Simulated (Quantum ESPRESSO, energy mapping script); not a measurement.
# MnBr2 monolayer: exchange couplings from total energies

Aim: the exchange couplings of MnBr2 monolayer from the energies of a few collinear orders, and the ordering temperature that they give.

Main program and level: Quantum ESPRESSO 7.5; PBEsol with U = 2 eV on Mn d, ortho-atomic projectors; plane waves, U on orthogonalised atomic orbitals unless named otherwise, collinear spin, no spin–orbit coupling.

## (1) Set-up

The cell holds 3 atoms: 1 Mn and 2 Br. Its edges and angles: a = 3.820 Å, b = 3.820 Å, c = 18.095 Å, α = 90.0°, β = 90.0°, γ = 120.0°. It derives from MnBr2. one layer cut from the bulk crystal, unrelaxed, 15 A of vacuum. Vacuum lies along c.

The U corrects the self-interaction that lets semilocal functionals spread d and f electrons too far. Its value here is typed, not computed. These runs use Quantum ESPRESSO.

## (2) Which atoms carry moments

One run in the crystal's own cell, under PBE with U = 3 eV on Mn d, ortho-atomic projectors, Quantum ESPRESSO with GBRV potentials, shows which elements keep a moment. Transition or f elements with 0.3 μB or more enter the spin model; moments induced on other atoms do not.

pw.in reads:

```
&control
  calculation = 'scf'
  prefix = 'pw'
  outdir = './tmp/'
  pseudo_dir = './pseudo/'
  verbosity = 'low'
/
&system
  ibrav = 0
  nat = 3
  ntyp = 2
  ecutwfc = 45
  ecutrho = 360
  nbnd = 25
  occupations = 'smearing'
  smearing = 'fd'
  degauss = 0.00367493
  nspin = 2
  starting_magnetization(1) = 0.3000
/
&electrons
  conv_thr = 7.5e-09
  electron_maxstep = 120
  mixing_beta = 0.3
  mixing_mode = 'plain'
/
ATOMIC_SPECIES
  Mn 54.9380 Mn.upf
  Br 79.9040 Br.upf
CELL_PARAMETERS angstrom
  3.81999997 0.00000000 0.00000000
  -1.90999999 3.30821702 0.00000000
  0.00000000 0.00000000 18.09500000
ATOMIC_POSITIONS crystal
  Mn 0.00000000 0.00000000 0.50000000
  Br 0.66666667 0.33333333 0.58552100
  Br 0.33333333 0.66666667 0.41447900
K_POINTS automatic
  7 7 1 0 0 0
HUBBARD {ortho-atomic}
U Mn-3d 3
```

On the command line:

```console
OMP_NUM_THREADS=1 mpirun -n 8 pw.x -nk 8 -in pw.in > pw.out
```

The program printed:

```text
Program PWSCF v.7.5 starts
[...]
unit-cell volume          =    1543.1656 (a.u.)^3
     number of atoms/cell      =            3
[...]
number of electrons       =        29.00
     number of Kohn-Sham states=           25
     kinetic-energy cutoff     =      45.0000  Ry
     charge density cutoff     =     360.0000  Ry
     scf convergence threshold =      7.5E-09
[...]
Exchange-correlation=  SLA  PW   PBX  PBC
[...]
Hubbard projectors: ortho-atomic
     Hubbard parameters of DFT+U (Dudarev formulation) in eV:
[...]
atomic species   magnetization
[...]
12 Sym. Ops., with inversion, found
[...]
number of k points=     8  Fermi-Dirac smearing, width (Ry)=  0.0037
[...]
Number of occupied Hubbard levels =    5.0000
     Atomic wfc used for Hubbard projectors are orthogonalized
[...]
iteration #  1     ecut=    45.00 Ry     beta= 0.30
[...]
Number of occupied Hubbard levels =    5.1381
[...]
total energy              =    -305.00646307 Ry
     estimated scf accuracy    <       0.18679149 Ry
     total magnetization       =     5.00 Bohr mag/cell
     absolute magnetization    =     5.00 Bohr mag/cell
     iteration #  2     ecut=    45.00 Ry     beta= 0.30
[...]
total energy              =    -305.03850728 Ry
     estimated scf accuracy    <       0.02247243 Ry
     total magnetization       =     5.00 Bohr mag/cell
     absolute magnetization    =     5.00 Bohr mag/cell
     iteration #  3     ecut=    45.00 Ry     beta= 0.30
[...]
total energy              =    -305.04470728 Ry
     estimated scf accuracy    <       0.00764269 Ry
     total magnetization       =     5.00 Bohr mag/cell
     absolute magnetization    =     5.00 Bohr mag/cell
[...]
total energy              =    -305.04698874 Ry
[...]
iteration #  9     ecut=    45.00 Ry     beta= 0.30
[...]
total energy              =    -305.04698888 Ry
     estimated scf accuracy    <       0.00000015 Ry
     total magnetization       =     5.00 Bohr mag/cell
     absolute magnetization    =     5.00 Bohr mag/cell
     iteration # 10     ecut=    45.00 Ry     beta= 0.30
[...]
Magnetic moment per site  (integrated on atomic sphere of radius R)
     atom   1 (R=0.291)  charge= 13.2481  magn=  4.5331
     atom   2 (R=0.291)  charge=  5.2578  magn=  0.0675
     atom   3 (R=0.291)  charge=  5.2578  magn=  0.0675
     End of self-consistent calculation
     =================== HUBBARD OCCUPATIONS ===================
     ------------------------ ATOM    1 ------------------------
     Tr[ns(  1)] (up, down, total) =   4.98858  0.27373  5.26230
     Atomic magnetic moment for atom   1 =   4.71485
     SPIN  1
     eigenvalues:
       0.997  0.997  0.998  0.998  0.998
     eigenvectors (columns):
       0.000 -0.000 -0.000  0.000 -1.000
       0.776  0.089  0.420  0.462  0.000
[...]
occupation matrix ns (before diag.):
[...]
SPIN  2
     eigenvalues:
[...]
eigenvectors (columns):
[...]
occupation matrix ns (before diag.):
[...]
-0.000  0.000 -0.041  0.050  0.000
      -0.000 -0.041 -0.000  0.000  0.050
     Number of occupied Hubbard levels =    5.2623
 ------ SPIN UP ------------
          k = 0.0000 0.0000 0.0000 (  7915 PWs)   bands (ev):
   -83.8158 -52.5475 -52.5475 -52.5432 -17.2004 -16.7033  -7.4122  -7.0652
    -7.0652  -6.3085  -6.3085  -5.4532  -4.1826  -3.5624  -3.5624  -2.6555
    -2.6555   1.0463   2.4525   3.3544   3.4790   4.5006   5.5076   5.5550
     5.5550
          k = 0.0000 0.1650 0.0000 (  7897 PWs)   bands (ev):
[...]
5.9007
          k = 0.0000 0.3299 0.0000 (  7839 PWs)   bands (ev):
[...]
6.2171
[...]
------ SPIN DOWN ----------
[...]
k = 0.1429 0.5774 0.0000 (  7862 PWs)   bands (ev):
[...]
7.1663
          k = 0.2857 0.4949 0.0000 (  7852 PWs)   bands (ev):
[...]
-5.5586  -4.9935  -4.5753  -4.3487   1.0240   1.1034   1.2259   1.4684
     1.5892   3.7247   4.9083   5.0703   6.2564   6.7021   6.8113   6.8470
     7.2059
     the Fermi energy is    -0.9212 ev
!    total energy              =    -305.04698898 Ry
     estimated scf accuracy    <          1.8E-09 Ry
     smearing contrib. (-TS)   =      -0.00000000 Ry
     internal energy E=F+TS    =    -305.04698898 Ry
     The total energy is F=E-TS. E is the sum of the following terms:
     one-electron contribution =    -949.50609341 Ry
     hartree contribution      =     475.62101440 Ry
     xc contribution           =     -79.05179579 Ry
     ewald contribution        =     247.86111060 Ry
     Hubbard energy            =       0.02877522 Ry
     total magnetization       =     5.00 Bohr mag/cell
     absolute magnetization    =     5.00 Bohr mag/cell
     convergence has been achieved in  10 iterations
=------------------------------------------------------------------------------=
   JOB DONE.
=------------------------------------------------------------------------------=
```

Wall time 30 s (8 MPI ranks of Arm Neoverse N1, shared host); peak memory 1.9 GiB; 3.9 min of CPU time.

Spin moment in the sphere by atom:

| atom | spin moment in the sphere (μB) |
| --- | --- |
| Mn1 | 4.53 |
| Br2 | 0.07 |
| Br3 | 0.07 |

The run ends ferromagnetic; Mn carries the moments.

## (3) Parallel start in cell A (6 atoms)

The parallel order is the zero of energy for this cell and mesh.

The potential files are GBRV's for PBEsol; pw.x takes the functional from them.

pw.in reads:

```
&control
  calculation = 'scf'
  prefix = 'pw'
  outdir = './tmp/'
  pseudo_dir = './pseudo/'
  verbosity = 'low'
/
&system
  ibrav = 0
  nat = 6
  ntyp = 2
  ecutwfc = 45
  ecutrho = 360
  nbnd = 46
  occupations = 'smearing'
  smearing = 'fd'
  degauss = 0.00367493
  nspin = 2
  starting_magnetization(1) = 0.3000
/
&electrons
  conv_thr = 1.5e-08
  electron_maxstep = 120
  mixing_beta = 0.3
  mixing_mode = 'plain'
/
ATOMIC_SPECIES
  Mn 54.9380 Mn.upf
  Br 79.9040 Br.upf
CELL_PARAMETERS angstrom
  3.81999997 0.00000000 0.00000000
  -3.81999998 6.61643404 0.00000000
  0.00000000 0.00000000 18.09500000
ATOMIC_POSITIONS crystal
  Mn 0.00000000 0.00000000 0.50000000
  Mn 0.00000000 0.50000000 0.50000000
  Br 0.66666667 0.16666667 0.58552100
  Br 0.66666667 0.66666667 0.58552100
  Br 0.33333333 0.33333333 0.41447900
  Br 0.33333333 0.83333333 0.41447900
K_POINTS automatic
  8 4 1 0 0 0
HUBBARD {ortho-atomic}
U Mn-3d 2
```

The program printed:

```text
[banner, memory and clock lines left out]
Program PWSCF v.7.5 starts
[...]
unit-cell volume          =    3086.3312 (a.u.)^3
     number of atoms/cell      =            6
[...]
number of electrons       =        58.00
     number of Kohn-Sham states=           46
     kinetic-energy cutoff     =      45.0000  Ry
     charge density cutoff     =     360.0000  Ry
     scf convergence threshold =      1.5E-08
[...]
Exchange-correlation= SLA  PW   PSX  PSC
[...]
Hubbard projectors: ortho-atomic
     Hubbard parameters of DFT+U (Dudarev formulation) in eV:
[...]
atomic species   magnetization
[...]
4 Sym. Ops., with inversion, found
[...]
number of k points=    13  Fermi-Dirac smearing, width (Ry)=  0.0037
[...]
Number of occupied Hubbard levels =   10.0000
     Atomic wfc used for Hubbard projectors are orthogonalized
[...]
iteration #  1     ecut=    45.00 Ry     beta= 0.30
[...]
Number of occupied Hubbard levels =   10.3338
[...]
total energy              =    -584.39301202 Ry
     estimated scf accuracy    <       0.35937487 Ry
     total magnetization       =    10.00 Bohr mag/cell
     absolute magnetization    =    10.00 Bohr mag/cell
     iteration #  2     ecut=    45.00 Ry     beta= 0.30
[...]
total energy              =    -584.45056652 Ry
     estimated scf accuracy    <       0.04505203 Ry
     total magnetization       =    10.00 Bohr mag/cell
     absolute magnetization    =    10.00 Bohr mag/cell
     iteration #  3     ecut=    45.00 Ry     beta= 0.30
[...]
total energy              =    -584.46484661 Ry
     estimated scf accuracy    <       0.01452628 Ry
     total magnetization       =    10.00 Bohr mag/cell
     absolute magnetization    =    10.00 Bohr mag/cell
     iteration #  4     ecut=    45.00 Ry     beta= 0.30
[...]
total energy              =    -584.46941131 Ry
     estimated scf accuracy    <       0.00347626 Ry
     total magnetization       =    10.00 Bohr mag/cell
     absolute magnetization    =    10.00 Bohr mag/cell
     iteration #  5     ecut=    45.00 Ry     beta= 0.30
[...]
total energy              =    -584.46998165 Ry
     estimated scf accuracy    <       0.00009402 Ry
     total magnetization       =    10.00 Bohr mag/cell
     absolute magnetization    =    10.00 Bohr mag/cell
     iteration #  6     ecut=    45.00 Ry     beta= 0.30
[...]
total energy              =    -584.47005904 Ry
     estimated scf accuracy    <       0.00005523 Ry
     total magnetization       =    10.00 Bohr mag/cell
     absolute magnetization    =    10.00 Bohr mag/cell
     iteration #  7     ecut=    45.00 Ry     beta= 0.30
[...]
total energy              =    -584.47007391 Ry
     estimated scf accuracy    <       0.00002296 Ry
     total magnetization       =    10.00 Bohr mag/cell
     absolute magnetization    =    10.00 Bohr mag/cell
     iteration #  8     ecut=    45.00 Ry     beta= 0.30
[...]
total energy              =    -584.47008034 Ry
     estimated scf accuracy    <       0.00000048 Ry
     total magnetization       =    10.00 Bohr mag/cell
     absolute magnetization    =    10.00 Bohr mag/cell
     iteration #  9     ecut=    45.00 Ry     beta= 0.30
[...]
total energy              =    -584.47008215 Ry
     estimated scf accuracy    <       0.00000081 Ry
     total magnetization       =    10.00 Bohr mag/cell
     absolute magnetization    =    10.00 Bohr mag/cell
     iteration # 10     ecut=    45.00 Ry     beta= 0.30
[...]
total energy              =    -584.47008221 Ry
     estimated scf accuracy    <       0.00000014 Ry
     total magnetization       =    10.00 Bohr mag/cell
     absolute magnetization    =    10.00 Bohr mag/cell
     iteration # 11     ecut=    45.00 Ry     beta= 0.30
[...]
total energy              =    -584.47008230 Ry
     estimated scf accuracy    <       0.00000003 Ry
     total magnetization       =    10.00 Bohr mag/cell
     absolute magnetization    =    10.00 Bohr mag/cell
     iteration # 12     ecut=    45.00 Ry     beta= 0.30
[...]
Magnetic moment per site  (integrated on atomic sphere of radius R)
     atom   1 (R=0.291)  charge= 13.2603  magn=  4.4955
     atom   2 (R=0.291)  charge= 13.2603  magn=  4.4955
     atom   3 (R=0.291)  charge=  5.2401  magn=  0.0778
     atom   4 (R=0.291)  charge=  5.2401  magn=  0.0778
     atom   5 (R=0.291)  charge=  5.2401  magn=  0.0778
     atom   6 (R=0.291)  charge=  5.2401  magn=  0.0778
     End of self-consistent calculation
     =================== HUBBARD OCCUPATIONS ===================
     ------------------------ ATOM    1 ------------------------
     Tr[ns(  1)] (up, down, total) =   4.98613  0.30515  5.29129
     Atomic magnetic moment for atom   1 =   4.68098
     SPIN  1
     eigenvalues:
       0.997  0.997  0.997  0.997  0.998
     eigenvectors (columns):
       0.000  0.000 -0.000  0.000 -1.000
      -0.045  0.746  0.095  0.657  0.000
       0.746  0.045 -0.657  0.095  0.000
      -0.663 -0.040 -0.740  0.106  0.000
       0.040 -0.663  0.106  0.740  0.000
     occupation matrix ns (before diag.):
       0.998 -0.000 -0.000 -0.000 -0.000
      -0.000  0.997 -0.000  0.000  0.000
      -0.000 -0.000  0.997  0.000 -0.000
      -0.000  0.000  0.000  0.997  0.000
[...]
SPIN  2
     eigenvalues:
[...]
eigenvectors (columns):
[...]
occupation matrix ns (before diag.):
[...]
------------------------ ATOM    2 ------------------------
     Tr[ns(  2)] (up, down, total) =   4.98613  0.30515  5.29129
     Atomic magnetic moment for atom   2 =   4.68098
     SPIN  1
     eigenvalues:
[...]
eigenvectors (columns):
[...]
occupation matrix ns (before diag.):
[...]
SPIN  2
     eigenvalues:
[...]
eigenvectors (columns):
[...]
occupation matrix ns (before diag.):
       0.023 -0.000  0.000 -0.000 -0.000
      -0.000  0.086  0.000  0.000 -0.045
       0.000  0.000  0.086 -0.045 -0.000
      -0.000  0.000 -0.045  0.056  0.000
      -0.000 -0.045 -0.000  0.000  0.056
     Number of occupied Hubbard levels =   10.5826
 ------ SPIN UP ------------
          k = 0.0000 0.0000 0.0000 ( 15805 PWs)   bands (ev):
   -83.4295 -83.4293 -52.2897 -52.2870 -52.2861 -52.2861 -52.2831 -52.2826
   -17.2764 -16.7774 -16.6530 -16.6268  -7.5208  -7.2460  -6.6213  -6.6213
    -6.5347  -6.4450  -6.4273  -5.7239  -5.7239  -5.6626  -5.5016  -5.1682
    -5.1240  -4.9029  -4.6742  -4.2413  -3.6187  -3.6187  -2.9247  -2.7468
    -2.5638  -2.5638   0.9441   1.5998   2.2816   2.9528   3.3488   3.5056
     4.5255   4.7698   4.8875   5.4487   5.4487   5.5128
          k = 0.0000 0.1443 0.0000 ( 15759 PWs)   bands (ev):
   -83.4295 -83.4294 -52.2892 -52.2868 -52.2866 -52.2862 -52.2831 -52.2827
   -17.2012 -16.7851 -16.7472 -16.6170  -7.2627  -7.1241  -6.7036  -6.6991
    -6.5808  -6.5144  -6.2772  -5.8256  -5.7641  -5.6496  -5.5427  -5.2720
    -5.2157  -4.6165  -4.4294  -4.1298  -3.9685  -3.7071  -3.0564  -3.0223
    -2.7453  -2.6333   1.4913   1.8550   2.9364   3.0343   3.5305   3.6969
     4.4517   4.6303   4.9524   5.1479   5.4080   5.7303
          k = 0.0000-0.2887 0.0000 ( 15690 PWs)   bands (ev):
[...]
4.2554   4.2554   4.8224   4.8226   5.4241   5.4243
          k = 0.1250 0.0722 0.0000 ( 15764 PWs)   bands (ev):
[...]
4.4517   4.8406   5.1476   5.2064   5.4592   5.7304
          k = 0.1250 0.2165 0.0000 ( 15726 PWs)   bands (ev):
[...]
4.3059   4.3584   4.7860   5.2830   5.3278   5.4653
          k = 0.2500 0.1443 0.0000 ( 15717 PWs)   bands (ev):
[...]
4.3335   4.8223   5.4241   5.5636   5.8326   5.9599
          k = 0.2500 0.2887 0.0000 ( 15714 PWs)   bands (ev):
[...]
4.7860   4.7860   5.2822   5.2827   5.6026   5.6031
          k = 0.2500 0.0000 0.0000 ( 15717 PWs)   bands (ev):
[...]
4.3059   4.5101   5.3273   5.4655   6.0081   6.0096
          k = 0.3750 0.2165 0.0000 ( 15733 PWs)   bands (ev):
[...]
4.9524   5.2060   5.4079   5.4590   5.7876   6.0430
          k = 0.3750-0.0722 0.0000 ( 15705 PWs)   bands (ev):
[...]
4.7860   5.2820   5.6019   5.7731   5.9998   6.0097
          k =-0.5000-0.2887 0.0000 ( 15780 PWs)   bands (ev):
[...]
k =-0.5000-0.1443 0.0000 ( 15738 PWs)   bands (ev):
[...]
k =-0.5000-0.5774 0.0000 ( 15744 PWs)   bands (ev):
[...]
------ SPIN DOWN ----------
          k = 0.0000 0.0000 0.0000 ( 15805 PWs)   bands (ev):
[...]
k = 0.0000 0.1443 0.0000 ( 15759 PWs)   bands (ev):
[...]
k = 0.0000-0.2887 0.0000 ( 15690 PWs)   bands (ev):
[...]
k = 0.1250 0.0722 0.0000 ( 15764 PWs)   bands (ev):
[...]
k = 0.1250 0.2165 0.0000 ( 15726 PWs)   bands (ev):
[...]
k = 0.2500 0.1443 0.0000 ( 15717 PWs)   bands (ev):
[...]
k = 0.2500 0.2887 0.0000 ( 15714 PWs)   bands (ev):
[...]
k = 0.2500 0.0000 0.0000 ( 15717 PWs)   bands (ev):
[...]
k = 0.3750 0.2165 0.0000 ( 15733 PWs)   bands (ev):
[...]
5.3919   5.7076   5.8377   6.0763   6.2208   6.2688
          k = 0.3750-0.0722 0.0000 ( 15705 PWs)   bands (ev):
[...]
5.1549   5.6349   6.1000   6.2443   6.4197   6.4583
          k =-0.5000-0.2887 0.0000 ( 15780 PWs)   bands (ev):
[...]
5.6141   5.6141   6.5700   6.5703   6.7335   6.7336
          k =-0.5000-0.1443 0.0000 ( 15738 PWs)   bands (ev):
[...]
5.7076   5.7076   6.0762   6.0763   6.2687   6.2692
          k =-0.5000-0.5774 0.0000 ( 15744 PWs)   bands (ev):
   -78.3384 -78.3384 -47.3106 -47.3106 -47.3085 -47.3085 -47.2977 -47.2977
   -16.5763 -16.5763 -16.4466 -16.4465  -6.3806  -6.3806  -5.9190  -5.9190
    -5.3688  -5.3688  -4.8108  -4.8108  -4.7432  -4.7432  -4.3195  -4.3195
     0.5290   0.5290   0.6010   0.6010   0.8239   0.8239   1.0935   1.0935
     1.2937   1.2937   3.6267   3.6267   4.6595   4.6595   4.8407   4.8407
     5.7416   5.7416   6.3624   6.3625   6.4688   6.4689
     the Fermi energy is    -1.3129 ev
!    total energy              =    -584.47008234 Ry
     estimated scf accuracy    <          3.4E-09 Ry
     smearing contrib. (-TS)   =      -0.00000000 Ry
     internal energy E=F+TS    =    -584.47008234 Ry
     The total energy is F=E-TS. E is the sum of the following terms:
     one-electron contribution =   -1899.99391885 Ry
     hartree contribution      =     951.38083467 Ry
     xc contribution           =    -131.62178515 Ry
     ewald contribution        =     495.72222120 Ry
     Hubbard energy            =       0.04256579 Ry
     total magnetization       =    10.00 Bohr mag/cell
     absolute magnetization    =    10.00 Bohr mag/cell
     convergence has been achieved in  12 iterations
```

Run time: 3.5 min. Hardware: 8 MPI ranks; peak memory 4 GiB; 28 min of CPU time.

Spin moment in the sphere by atom:

| atom | spin moment in the sphere (μB) |
| --- | --- |
| Mn1 | 4.50 |
| Mn2 | 4.50 |
| Br3 | 0.08 |
| Br4 | 0.08 |
| Br5 | 0.08 |
| Br6 | 0.08 |

The run ends ferromagnetic.

(Continued in part 2 of 2.)

[Logs and program files are shortened in this print: banners, set-up blocks, solver, clock and traceback lines can be left out without a mark of their own.]

[Logs are printed without paths, hosts, clocks, repeated set-up lines and the standing remarks that a program may print on its own settings, such as how far it seeks lower states.]

[Hosts, paths, dates, database ids (printed as entryN), source tags and the programs' standing remarks are cut or masked in the printed files.]

[Where a cell is said to come from a database of computed structures, the database is the Materials Project.]
